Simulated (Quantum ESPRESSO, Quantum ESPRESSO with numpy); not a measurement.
## NaTlCl2 (invented, CuAu-ordered zincblende type): polar coupling, polarons and model mobilities

Symmetry: P-4m2, No. 115, tetragonal system. Conventional cell: a = 4.550 Å, b = 4.550 Å, c = 6.444 Å, α = 90.00°, β = 90.00°, γ = 90.00°. Nearest to Na lie 4 Cl at 2.63 Å. Nearest to Tl lie 4 Cl at 2.96 Å. Cl has 2 Na at 2.63 Å and 2 Tl at 2.96 Å nearest. Farther neighbours and most contacts between anions are not listed.

```yaml
method: DFT LDA, scalar-relativistic, plane waves, GBRV ultrasoft pseudopotentials
program: Quantum ESPRESSO 7.5 and Quantum ESPRESSO with numpy post-processing
settings_of_one_run: cutoff 45 Ry, 6×6×4 k-mesh, fixed occupations, acoustic sum rule “simple”, q direction (0, 0, 1)
notes: The structure was built from a prototype and need not be the compound’s stable phase. The continuum model cannot tell whether a carrier traps itself on a few atoms, as holes do in many halides and oxides. These are closed-form models on parabolic, isotropic bands, good for trends. They leave out intervalley, optical deformation and piezoelectric scattering, so where polar coupling is weak the mobilities can be several times too high, for holes up to ten times. Semilocal functionals usually give gaps that are too small, and light masses that are too light along with them. Spin–orbit coupling is left out, which can shift and split bands of the heavier elements. The structure was built on a prototype and is not known to exist; its stability against other structures was not tested.
electron_polaron: α = 3.02, binding 77.2 meV, Hellwarth mobility (polar modes) 14.7 cm²/Vs at 300 K
hole_polaron: α = 4.95, binding 132 meV, Hellwarth mobility (polar modes) 2.13 cm²/Vs at 300 K
```

Both carriers couple with intermediate strength, and form large polarons of raised mass. No relaxation-time mobility is given for the electron: its polar coupling is too strong for a scattering picture.

Measured cost of this study's runs, whether or not they are used above (LDA, NaTlCl2, 4 atoms, cutoff 45 Ry), on shared hosts:

| program | run | k-mesh | dense mesh | hardware | runs | wall time |
| --- | --- | --- | --- | --- | --- | --- |
| Quantum ESPRESSO's pw.x | SCF | 4×4×4 | – | 4 MPI ranks of Intel Xeon Platinum 8375C at 2.90GHz (Ice Lake) | 1 | 14 s |
| Quantum ESPRESSO's pw.x | cell relaxation | 6×6×4 | – | 4 MPI ranks of Intel Xeon Platinum 8375C at 2.90GHz (Ice Lake) | 1 | 4.2 min |
| Quantum ESPRESSO's pw.x | SCF | 6×6×4 | – | 4 MPI ranks of Intel Xeon Platinum 8375C at 2.90GHz (Ice Lake) | 1 | 23 s |
| Quantum ESPRESSO's pw.x | states at fixed density | 14×14×10 | 14×14×10 | 4 MPI ranks of Intel Xeon Platinum 8375C at 2.90GHz (Ice Lake) | 1 | 84 s |
| Quantum ESPRESSO's pw.x | bands at fixed density | – | – | 4 MPI ranks of Intel Xeon Platinum 8375C at 2.90GHz (Ice Lake) | 10 | 3.4 to 96 s each |
| Quantum ESPRESSO's pw.x | relaxation of atoms | 4×4×4 | – | 4 MPI ranks of Intel Xeon Platinum 8375C at 2.90GHz (Ice Lake) | 6 | 64 to 91 s each |
| Quantum ESPRESSO's ph.x | phonons by linear response | 6×6×4 | – | 4 MPI ranks of Intel Xeon Platinum 8375C at 2.90GHz (Ice Lake) | 1 | 12 min |
| Quantum ESPRESSO's dynmat.x | zone-centre modes, IR and Raman | 6×6×4 | – | 1 thread of Intel Xeon Platinum 8375C at 2.90GHz (Ice Lake) | 3 | 0.55 to 0.57 s each |

Each time is that of one step. Some steps read the files of earlier runs, which need not all be listed here.

[Launcher and loader lines and one remark on files are left out of these logs.]

[Logs are printed without paths, hosts, clocks, repeated set-up lines and the standing remarks that a program may print on its own settings, such as how far it seeks lower states.]

[Hosts, paths, dates, database ids (printed as entryN), source tags and the programs' standing remarks are cut or masked in the printed files.]
